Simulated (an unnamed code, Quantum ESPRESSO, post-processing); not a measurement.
# 1T-SbSeI, 1 layer in an electric field, part 5 of 6

How does 1T-SbSeI, 1 layer respond to a gate-like field without added charge?

Quantum ESPRESSO 7.5; plane-wave DFT, PBEsol, GBRV ultrasoft pseudopotentials; geometry and cross-check by the unnamed code with PAW datasets.

So far. Step 13 (Band structure: field -0.2 V/Å): Upper empty bands that drop with the field can be states of the vacuum, held by the sawtooth; they depend on the cell's width. Step 13 (Band structure: field -0.2 V/Å): Along this path the valence top lies between K and Γ and the conduction bottom at Γ.

### Step 14. Valence density

plot_num = 0 writes the valence density.

f0.rho.in reads:

```
&inputpp
  prefix = 'f0'
  outdir = './out'
  filplot = 'f0.rho.dat'
  plot_num = 0
/
```

Run with:

```bash
$ OMP_NUM_THREADS=1 mpirun -n 4 pp.x -in f0.rho.in > f0.rho.out
```

Numbers of over 12 decimals in the logs are rounded to 6 here.

The program printed:

```text
[banner, memory and clock lines left out]
Program POST-PROC v.7.5 starts

          URL

     ./out/f0.save/

     IMPORTANT: XC functional enforced from input :
     Exchange-correlation= PBESOL
                           (   1   4  10   8   0   0   0)
     Any further DFT definition will be discarded
     Please, verify this is what you really want

     Check: negative core charge=   -0.000001

     negative rho (up, down):  3.510E-04 0.000E+00

     Adding external electric field

     Computed dipole along edir(3) :
        Dipole               -0.0037 Ry au,         -0.0093 Debye
        Dipole field         -0.0000 Ry au,

        Potential amp.        0.0016 Ry
        Total length         36.2819 bohr

     Calling punch_plot, plot_num =   0
     Writing data to file  f0.rho.dat
     Message from routine chdens:
     namelist plot not found or invalid, exiting
```

This step gave:

```
electrons by integration : 28.00 e
```

Mean over planes. Table of valence density, planar mean by z:

```csv
z (Å),"valence density, planar mean (e/Å³)"
4.5,4.1e-5
5.0,1.8e-4
5.5,8.4e-4
6.0,0.00378
6.5,0.0175
7.0,0.0712
7.5,0.185
8.0,0.230
8.5,0.225
9.0,0.209
9.5,0.214
10.0,0.701
10.5,0.825
11.0,0.336
11.5,0.262
12.0,0.219
12.5,0.148
13.0,0.0430
13.5,0.00995
14.0,0.00218
14.5,5.0e-4
15.0,1.2e-4
15.5,2.8e-5
```

Valence density in the ca plane at fractional y = 0.000, with atoms of Sb within 0.2 Å of it. It is the smooth field of the valence electrons, not physical close to the nuclei.

Values in units of 1e0 e/Å³, 6 rows by 16 columns, each cell a mean:
```
0.0 0.0 0.0 0.0 0.0 0.0 0.0 0.1 1.5 5.1 0.3 0.0 0.0 0.0 0.0 0.0
0.0 0.0 0.0 0.0 0.0 0.0 0.1 0.1 0.2 0.4 0.2 0.1 0.0 0.0 0.0 0.0
0.0 0.0 0.0 0.0 0.0 0.0 0.2 0.3 0.1 0.1 0.2 0.1 0.0 0.0 0.0 0.0
0.0 0.0 0.0 0.0 0.0 0.0 0.2 0.2 0.1 0.1 0.2 0.1 0.0 0.0 0.0 0.0
0.0 0.0 0.0 0.0 0.0 0.0 0.1 0.1 0.4 0.8 0.2 0.0 0.0 0.0 0.0 0.0
0.0 0.0 0.0 0.0 0.0 0.0 0.0 0.1 2.3 8.2 0.3 0.0 0.0 0.0 0.0 0.0
```
Columns run along c (16.0 Å, from fractional 0.06 to 0.86 of the cell), rows up along a (4.2 Å). Atoms in or near the plane, at fractional coordinates: Sb at (0.51, 0.00).

The density integrates to 28.000 electrons, as the 28 of the input ask.

### Step 15. Density by pp.x

f2.rho.in reads:

```
&inputpp
  prefix = 'f2'
  outdir = './out'
  filplot = 'f2.rho.dat'
  plot_num = 0
/
```

Run with:

```bash
$ OMP_NUM_THREADS=1 mpirun -n 4 pp.x -in f2.rho.in > f2.rho.out
```

### Step 16. Charge moved by a field of 0.2 V/Å

Numbers from this step:

```
largest charge moved across a plane : 0.001128 e/Å²
dipole step                         : -1.141 eV
```

Planar mean against z:

| z (Å) | planar mean (e/Å³) |
| --- | --- |
| 2.0 | 2.5e-8 |
| 2.5 | 7.8e-8 |
| 3.0 | 2.5e-7 |
| 3.5 | 7.9e-7 |
| 4.0 | 2.5e-6 |
| 4.5 | 7.9e-6 |
| 5.0 | 2.4e-5 |
| 5.5 | 7.0e-5 |
| 6.0 | 1.9e-4 |
| 6.5 | 4.4e-4 |
| 7.0 | 7.0e-4 |
| 7.5 | 4.6e-4 |
| 8.0 | 2.1e-4 |
| 8.5 | 5.2e-5 |
| 9.0 | -1.4e-5 |
| 9.5 | -5.5e-5 |
| 10.0 | 5.0e-5 |
| 10.5 | 1.2e-4 |
| 11.0 | -7.1e-5 |
| 11.5 | -1.8e-4 |
| 12.0 | -2.8e-4 |
| 12.5 | -5.9e-4 |
| 13.0 | -6.0e-4 |
| 13.5 | -3.2e-4 |
| 14.0 | -1.3e-4 |
| 14.5 | -4.6e-5 |
| 15.0 | -1.6e-5 |
| 15.5 | -5.0e-6 |
| 16.0 | -1.6e-6 |
| 16.5 | -4.9e-7 |
| 17.0 | -1.5e-7 |
| 17.5 | -4.6e-8 |

Table of running integral, electrons below z by z:

| z (Å) | running integral, electrons below z (e/Å²) |
| --- | --- |
| 2 | 1.2e-8 |
| 3 | 1.2e-7 |
| 4 | 1.2e-6 |
| 5 | 1.2e-5 |
| 6 | 1.0e-4 |
| 7 | 5.8e-4 |
| 8 | 0.00102 |
| 9 | 0.00108 |
| 10 | 0.00105 |
| 11 | 0.00112 |
| 12 | 9.1e-4 |
| 13 | 3.7e-4 |
| 14 | 5.4e-5 |
| 15 | 6.0e-6 |
| 16 | 5.8e-7 |
| 17 | 5.5e-8 |

### Step 17. Polarisability from the dipole between 0 and 0.1 V/A

Numbers from this step:

```
change of slope in the vacuum : 0.09999 eV/Å
polarisability a cell         : 6.839 Å³
sheet polarisability 4πα/A    : 5.704 Å
```

Change of the potential energy, second field less first against z:

```
z (Å)  change of the potential energy, second field less first (eV)
  0.0                                                        -0.350
  0.5                                                        -0.657
  1.0                                                        -0.607
  1.5                                                        -0.557
  2.0                                                        -0.507
  2.5                                                        -0.457
  3.0                                                        -0.407
  3.5                                                        -0.357
  4.0                                                        -0.307
  4.5                                                        -0.257
  5.0                                                        -0.208
  5.5                                                        -0.158
  6.0                                                        -0.111
  6.5                                                       -0.0680
  7.0                                                       -0.0350
  7.5                                                       -0.0169
  8.0                                                      -0.00935
  8.5                                                      -0.00643
  9.0                                                      -0.00499
  9.5                                                      -0.00331
 10.0                                                       -5.7e-4
 10.5                                                       0.00112
 11.0                                                        5.7e-4
 11.5                                                       0.00133
 12.0                                                       0.00639
 12.5                                                        0.0183
 13.0                                                        0.0426
 13.5                                                        0.0802
 14.0                                                         0.125
 14.5                                                         0.173
 15.0                                                         0.223
 15.5                                                         0.273
 16.0                                                         0.323
 16.5                                                         0.373
 17.0                                                         0.423
 17.5                                                         0.473
 18.0                                                         0.523
 18.5                                                         0.573
 19.0                                                         0.623
 19.5                                                         0.493
```

### Step 18. Dipole against field

The dipole along the normal, dipole moment by applied field:

```csv
applied field (V/Å),"dipole along the normal, dipole moment (e·Å)"
-0.200,-0.0971
0.000,-0.00194
0.100,0.0456
0.200,0.0931
```

### Step 19. Cross-check with the unnamed code: field 0.1 V/Å

A second code with its own PAW datasets, on the same atoms.

Level of this step: plane-wave DFT, PBE, unnamed-code PAW (unnamed code).

input.yaml reads:

```yaml
crystal:
  lattice:
    - [4.1710979915, 0.0, 0.0]
    - [-2.0855489957, 3.6122768223, 0.0]
    - [0.0, 0.0, 19.999515353]
  atoms:
    - { symbol: I, position: [0.6666666667, 0.3333333333, 0.4089640726] }
    - { symbol: Sb, position: [0.0, 0.0, 0.5144089743] }
    - { symbol: Se, position: [0.3333333333, 0.6666666667, 0.5878772869] }
kpoints:
  mp_grid: { grid: [6, 6, 1] }
hamiltonian:
  xc: pbe
scf:
  occupations: { method: fermi_dirac, width: 0.054 }
  convergence: { dr2_threshold: 1.0e-09 }
efield:
  axis: 3
  dipole_correction: true
  ramp_position: 0.97
  ramp_width: 0.04
  amplitude: 0.1
output:
  write_potential: true
  write_density: true
  volumetric_format: npy
```

Run with:

```bash
$ dft run input.yaml --threads 4 --pin off --max-ram 8192MiB --backend cpu --events-out ev --progress --plain --runs-dir out
```

The program printed:

```text
[...]
Crystal: 3 atoms, lattice volume = 301.336 Å³
Basis set: ecut = 420 eV, 5821 PW (Γ)
Bands: 29, of which v1, the nominal top of the filled ones, is band 24 counted from 1 (23 counted from 0)
Symmetry: 6 space group operations
[...]
k-points: 7 of 36 (time reversal used)
[...]
SCF iter  11: F=-19467.389295 eV  HF=-19467.389295 eV  |F-HF|=5.46e-11  |Δ(HF+E_count)|=   1.70e-9  Δρ=2.22e-7  dr2=1.29e-10  ethr=2.08e-12  p=0.045 e·Å  D=2.72e-2 V/Å  ΔV_dip=-0.54 eV  dr2_dipole=4.90e-12  V_vac-E_F(+/−)=5.61/4.31 eV  ⟨swp⟩=7.9  Hψ=805  notcnv=0
SCF 1 converged in 11 iterations: F = -19467.389295 eV  dr2 = 1.29e-10
[...]
WARN: The output density's exchange-correlation potential varies sharply where the density is thin. Do not read a vacuum level from v_tot or v_xc, or from such a field of the output density. On a cell that repeats whose density bears no net charge and no dipole along the vacuum's axis use v_es (v_loc + v_h of the components); under efield.dipole_correction with no amplitude use v_es + v_field, which holds any externa [...]
SCF converged after 11 iterations
Free energy (F): -19467.389295 eV
[...]
Internal energy: -19467.389294 eV  (E = F + TS)
E sigma→0 (E₀):  -19467.389294 eV
Entropy (-TS):   -0.000001 eV (-0.000 meV/atom)
Fermi energy:    -0.890976 eV
Dipole field:    D = 0.027195 V/Å  (p = 0.045288 e·Å, saw-weighted, corrected)
Work function:   not extracted (applied field tilts the vacuum); planar V_es + V_field profile in the machine report
[...]
--- Band table (eV; the first three rows and the last of 7) ---
  k-point 0: bands = [... 20 lower, -3.1579, -2.3225, -2.3225, -2.1283, -0.2906, 0.5166, 0.5166, 3.3543, ... 1 higher]
  k-point 1: bands = [... 20 lower, -3.5118, -3.0661, -2.3560, -1.6035, 0.0569, 0.9003, 1.0181, 3.6699, ... 1 higher]
  k-point 2: bands = [... 20 lower, -4.1741, -3.0551, -2.5556, -2.2389, 0.4095, 1.4120, 1.7011, 3.5905, ... 1 higher]
  k-point 6: bands = [... 20 lower, -5.0128, -3.1675, -3.1088, -2.0367, 1.4189, 1.4423, 1.9715, 5.5133, ... 1 higher]
```

Elapsed: 2.1 s, on 4 threads; peak memory 0.55 GiB.

Read from the output:

* free energy: -19467.3893 eV
* Fermi energy: -0.8910 eV
* gap by band count: 1.313 eV
* dipole along the normal: 0.04529 e·Å

At 0.1 V/Å the unnamed code's dipole is 0.0453 e Å against 0.0456 from pw.x, under another functional.

### Step 20. Cross-check with the unnamed code: field -0.1 V/Å

input.yaml is the input of step 19 with these lines changed:

```diff
@@ -21,3 +21,3 @@
   ramp_width: 0.04
-  amplitude: 0.1
+  amplitude: -0.1
 output:
```

The program printed:

```text
[...]
Crystal: 3 atoms, lattice volume = 301.336 Å³
Basis set: ecut = 420 eV, 5821 PW (Γ)
Bands: 29, of which v1, the nominal top of the filled ones, is band 24 counted from 1 (23 counted from 0)
Symmetry: 6 space group operations
[...]
k-points: 7 of 36 (time reversal used)
[...]
k-point 0: bands = [... 20 lower, -3.1829, -2.3267, -2.3267, -2.1732, -0.2992, 0.4960, 0.4960, 3.3774, ... 1 higher]
  k-point 1: bands = [... 20 lower, -3.5197, -3.0816, -2.3622, -1.6274, 0.0354, 0.8795, 1.0023, 3.6816, ... 1 higher]
  k-point 2: bands = [... 20 lower, -4.1959, -3.0693, -2.5624, -2.2597, 0.3912, 1.3905, 1.6777, 3.5675, ... 1 higher]
  k-point 6: bands = [... 20 lower, -5.0299, -3.1684, -3.1290, -2.0501, 1.3947, 1.4210, 1.9514, 5.4230, ... 1 higher]
[key lines of the parts left out:]
SCF converged after 11 iterations
Free energy (F): -19467.389754 eV
Fermi energy:    -0.906615 eV
Dipole field:    D = -0.029955 V/Å  (p = -0.049883 e·Å, saw-weighted, corrected)
```

Elapsed: 2.1 s, on 4 threads; peak memory 0.56 GiB.

Read from the output:

| Quantity | Value |
| --- | --- |
| free energy | -19467.3898 eV |
| Fermi energy | -0.9066 eV |
| gap by band count | 1.328 eV |
| dipole along the normal | -0.04988 e·Å |

### Step 21. Dipole against field, the unnamed code

The dipole along the normal, dipole moment by applied field:

```csv
applied field (V/Å),"dipole along the normal, dipole moment (e·Å)"
-0.1000,-0.0499
0.0000,-0.00238
0.1000,0.0453
```

(Continued in part 6 of 6.)

[Logs are printed without paths, hosts, clocks, repeated set-up lines and the standing remarks that a program may print on its own settings, such as how far it seeks lower states.]

[Hosts, paths, dates, database ids (printed as entryN), source tags and the programs' standing remarks are cut or masked in the printed files.]

[Maps of the electrostatic potential energy from the unnamed code leave out the sawtooth potential of an applied field or a dipole correction, so their vacuum need not be flat; planar profiles and work functions include it.]
